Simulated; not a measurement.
# Simulated STM of Ir(111)-c(4x2)-As, fcc site, part 3 of 3

What would an STM show on Ir(111)-c(4x2)-As, fcc site at several biases?

Plane-wave DFT, PBE-D3(BJ), built-in PAW (the session's first sound run).

So far, work function, upper face (eV): step 2 (relaxing the slab) 4.82; step 3 (images and spectra) 4.83.

**4. Varying the input**

Level of this step: plane-wave DFT, PBE-D3(BJ), built-in PAW; Tersoff-Hamann images.

A run with a changed input: it repeats the earlier run that gave the images with kpoints.mp_grid.grid from [12, 14, 1] to [3, 3, 1]; its output block differs too.

File input.yaml:

```yaml
crystal:
  lattice:
    - [5.4305800795, 0.0, 0.0]
    - [0.0, 4.7030203061, 0.0]
    - [0.0, 0.0, 25.7894857258]
  atoms:
    - { symbol: Ir, position: [0.0, 0.0, 0.3295916828] }
    - { symbol: Ir, position: [0.25, 0.5, 0.3295916828] }
    - { symbol: Ir, position: [0.5, 0.0, 0.3295916828] }
    - { symbol: Ir, position: [0.75, 0.5, 0.3295916828] }
    - { symbol: Ir, position: [0.0, 0.66666667, 0.4155579195] }
    - { symbol: Ir, position: [0.25, 0.16666667, 0.4155579195] }
    - { symbol: Ir, position: [0.5, 0.66666667, 0.4155579195] }
    - { symbol: Ir, position: [0.75, 0.16666667, 0.4155579195] }
    - { symbol: Ir, position: [0.0008915222, 0.333021716, 0.5013003751] }
    - { symbol: Ir, position: [0.25, 0.8359254258, 0.5007336299] }
    - { symbol: Ir, position: [0.4991084778, 0.333021716, 0.5013003751] }
    - { symbol: Ir, position: [0.75, 0.8307786828, 0.4994090481] }
    - { symbol: Ir, position: [-0.0042502368, -0.0017519587, 0.5874719989] }
    - { symbol: Ir, position: [0.25, 0.5010405983, 0.5880448555] }
    - { symbol: Ir, position: [0.5042502368, -0.0017519587, 0.5874719989] }
    - { symbol: Ir, position: [0.75, 0.5101161071, 0.5853320591] }
    - { symbol: As, position: [0.25, 0.161743429, 0.6596969711] }
kpoints:
  mp_grid: { grid: [3, 3, 1] }
hamiltonian:
  xc: pbe
  dispersion: d3bj
scf:
  occupations: { method: fermi_dirac, width: 0.05 }
  convergence: { dr2_threshold: 1.0e-09 }
  n_extra_bands: 33
efield:
  axis: 3
  dipole_correction: true
  ramp_position: 0.97
  ramp_width: 0.06
output:
  band_densities: [{ e_range: [-0.7, 0] }, { e_range: [0, 0.7] }]
  write_potential: true
  write_density: true
  volumetric_format: npy
```

On the command line:

```bash
$ dft run input.yaml --threads 4 --pin off --max-ram 12288MiB --backend cpu --events-out ev --progress --plain --runs-dir out
```

Numbers of over 12 decimals in the logs are rounded to 6 here.

Log:

```text
[...]
Crystal: 17 atoms, lattice volume = 658.667 Å³
Basis set: ecut = 420 eV, 12787 PW (Γ)
Bands: 177, of which v1, the nominal top of the filled ones, is band 144 counted from 1 (143 counted from 0)
Symmetry: 2 space group operations
[...]
k-points: 4 of 9 (time reversal used)
[...]
SCF iter   1: F=—  HF=-195824.882454 eV  |F-HF|=—  |Δ(HF+E_count)|=         —  Δρ=9.64e-3  dr2=8.49e0  ethr=1.77e-3  p=0.147 e·Å  D=4.03e-2 V/Å  ΔV_dip=-1.04 eV  dr2_dipole=3.33e0  V_vac-E_F(+/−)=4.25/5.29 eV  ⟨swp⟩=7.5  Hψ=2821  notcnv=0  defer=46
[...]
SCF iter  12: F=-195824.755572 eV  HF=-195824.755572 eV  |F-HF|=1.75e-10  |Δ(HF+E_count)|=   2.07e-9  Δρ=1.14e-7  dr2=1.33e-10  ethr=1.00e-12  p=0.093 e·Å  D=2.57e-2 V/Å  ΔV_dip=-0.66 eV  dr2_dipole=1.55e-12  V_vac-E_F(+/−)=4.81/5.47 eV  ⟨swp⟩=16.2  Hψ=2463  notcnv=0
SCF 1 converged in 12 iterations: F = -195824.755572 eV  dr2 = 1.33e-10
[...]
SCF converged after 12 iterations
Free energy (F): -195824.755572 eV
[...]
Internal energy: -195824.609256 eV  (E = F + TS)
E sigma→0 (E₀):  -195824.682414 eV
Entropy (-TS):   -0.146316 eV (-8.607 meV/atom)
Fermi energy:    5.947182 eV
Dipole field:    D = 0.025670 V/Å  (p = 0.093439 e·Å, saw-weighted, corrected)
Work function:   Φ+ = 4.8087 eV   Φ− = 5.4707 eV
[...]
--- Band table (eV) ---
  k-point 0: bands = [... 140 lower, 5.9229, 5.9751, 6.0895, 6.1300, 6.2975, 6.5738, 6.6513, 6.7196, ... 29 higher]
  k-point 1: bands = [... 140 lower, 5.9673, 6.0520, 6.0966, 6.0979, 6.2587, 6.3056, 6.3725, 6.4458, ... 29 higher]
  k-point 2: bands = [... 140 lower, 5.4798, 5.6167, 5.7322, 5.7769, 5.9900, 6.0788, 6.1559, 6.2221, ... 29 higher]
  k-point 3: bands = [... 140 lower, 5.3981, 5.5539, 5.7094, 5.7310, 5.8572, 5.9923, 6.0865, 6.2782, ... 29 higher]
--- Band densities, each state counted as filled ---
  window                                       electrons  max residual (eV)  cut levels
  e_range: [-0.7, 0]                           12.000000             2.7e-6           0
  e_range: [0, 0.7]                            14.888889             2.2e-4           0
```

It took 16 s on 4 threads of Intel Xeon Platinum 8488C (Sapphire Rapids), shared host; peak memory 2.2 GiB.

| quantity | this run | earlier run | difference |
| --- | --- | --- | --- |
| work function, upper face (eV) | 4.809 | 4.826 | -0.017 |
| work function, lower face (eV) | 5.471 | 5.497 | -0.026 |
| dipole along the normal (e·Å) | 0.09344 | 0.09471 | -0.0013 |
| decay constant at -0.7 V (Å⁻¹) | 1.269 | 1.263 | 0.0061 |
| corrugation at -0.7 V, setpoint from 3 Å (Å) | 1.500 | 1.405 | 0.095 |
| decay constant at +0.7 V (Å⁻¹) | 1.202 | 1.193 | 0.0089 |
| corrugation at +0.7 V, setpoint from 3 Å (Å) | 1.373 | 1.257 | 0.12 |

What moves beyond 0.01 in its unit (for the dipole 0.5 % and 5e-5 e·Å, for corrugations under 0.1 Å a tenth of their size): corrugation at +0.7 V, setpoint from 3 Å (+0.116 Å), corrugation at -0.7 V, setpoint from 3 Å (+0.0948 Å), dipole along the normal (-0.00127 e·Å), work function, lower face (-0.0264 eV) and work function, upper face (-0.0174 eV).

The change shows in the results, which are not taken further.

**5. The same run with other settings**

An input spoilt on purpose, to show how the run answers: it repeats the earlier run that gave the images with efield.axis from 3 to 1, and scf.max_iter set to 100; its output block differs too.

Edit input.yaml of step 4 so:

```diff
@@ -24,3 +24,3 @@
 kpoints:
-  mp_grid: { grid: [3, 3, 1] }
+  mp_grid: { grid: [12, 14, 1] }
 hamiltonian:
@@ -32,4 +32,5 @@
   n_extra_bands: 33
+  max_iter: 100
 efield:
-  axis: 3
+  axis: 1
   dipole_correction: true
```

Log:

```text
scf.n_extra_bands = 33 over 144 filled bands (N_el = 287.0): the run solves 177 bands
Engine: dft, x86_64-unknown-linux-gnu
Pseudopotentials: kind: paw
Pseudopotential: Ir, paw, valence charge 17, recommended cutoff 420 eV (normal), Ir.paw
Pseudopotential: As, paw, valence charge 15, recommended cutoff 420 eV (normal), As.paw
Functional definition: PBE
  parameter kappa = 0.804
  parameter beta = 0.066725
  exchange = pbe_x(kappa = kappa, mu = beta*pi^2/3)
  correlation = pbe_c(beta = beta)
Crystal: 17 atoms, lattice volume = 658.667 Å³
Basis set: ecut = 420 eV, 12787 PW (Γ)
Bands: 177, of which v1, the nominal top of the filled ones, is band 144 counted from 1 (143 counted from 0)
Symmetry: 1 space group operations
k-points: 86 of 168 (time reversal used)
Non-local potential: Ir, projectors of the file, l = 0: 3, l = 1: 2, l = 2: 2, l = 3: 1
Non-local potential: As, projectors of the file, l = 0: 2, l = 1: 2, l = 2: 3, l = 3: 1
PAW form: soft (Blöchl's): semilocal exchange-correlation on the pseudo side does not see the compensation charge
PAW one-centre angular grid: Ir, 590 points (default); XC on 64 Gauss nodes
PAW one-centre angular grid: As, 590 points (default); XC on 64 Gauss nodes
Initial density: superposition of atomic densities (neutral atoms: chi_scale 0, normalization atom), corrected by the library's trained network
Initial wavefunctions: pseudopotential atomic-orbital guess
Functional: x = pbe(κ = 0.804, μ = 0.219515), c = pbe(β = 0.066725)
Error: efield: ion 0 (Ir) at fractional coordinate 0.0000 along the field axis lies inside the sawtooth ramp with 2 of the planes that the density is read on at each end, [0.9200, 0.0800] — the ramp must sit in vacuum (an ion there feels the fictitious reversed slope); set or move the ramp (efield.ramp_position / ramp_width) or move the geometry
```

The job ended after 1.2 s (4 threads; peak memory 3.5 GiB).

The program refused the input before any cycle.

The program's message: “Error: efield: ion 0 (Ir) at fractional coordinate 0.0000 along the field axis lies inside the sawtooth ramp with 2 of the planes that the density is read on at each end, [0.9200, 0.0800] — the ramp m …”

The fault put into the input: the field along an axis without vacuum.

**6. Summary of results**

| Item | Value |
| --- | --- |
| work function | 4.83 eV |
| filled states, sample bias -0.2 V, setpoint the mean density at 3 Å | corrugation 1.3 Å, highest over As |
| filled states, sample bias -0.2 V, setpoint the mean density at 5 Å | corrugation 0.63 Å, highest over As |
| filled states, sample bias -0.7 V, setpoint the mean density at 3 Å | corrugation 1.4 Å, highest over As |
| filled states, sample bias -0.7 V, setpoint the mean density at 5 Å | corrugation 0.73 Å, highest over As |
| filled states, sample bias -1.5 V, setpoint the mean density at 3 Å | corrugation 1.5 Å, highest over As |
| filled states, sample bias -1.5 V, setpoint the mean density at 5 Å | corrugation 0.77 Å, highest over As |
| empty states, sample bias +0.2 V, setpoint the mean density at 3 Å | corrugation 1.2 Å, highest over As |
| empty states, sample bias +0.2 V, setpoint the mean density at 5 Å | corrugation 0.54 Å, highest over As |
| empty states, sample bias +0.7 V, setpoint the mean density at 3 Å | corrugation 1.3 Å, highest over As |
| empty states, sample bias +0.7 V, setpoint the mean density at 5 Å | corrugation 0.64 Å, highest over As |
| empty states, sample bias +1.5 V, setpoint the mean density at 3 Å | corrugation 1.2 Å, highest over As |
| empty states, sample bias +1.5 V, setpoint the mean density at 5 Å | corrugation 0.48 Å, highest over As |

In words: The bright spots lie over As in the filled states and over As in the empty states, with corrugations from 0.48 to 1.5 Å. Between 3 and 5 Å the density falls as exp(−2κz) with κ from 1.11 to 1.30 Å⁻¹, so the current drops by a factor of 9.2 to 14 per ångström. The Tersoff-Hamann model takes an s-wave tip and leaves out forces between tip and sample. The in-plane cell was held at the value typed in, not relaxed. Spin-orbit coupling is left out, which matters for the bands of elements this heavy.

[Logs are printed without paths, hosts, clocks, repeated set-up lines and the standing remarks that a program may print on its own settings, such as how far it seeks lower states.]

[Hosts, paths, dates, database ids (printed as entryN), source tags and the programs' standing remarks are cut or masked in the printed files.]
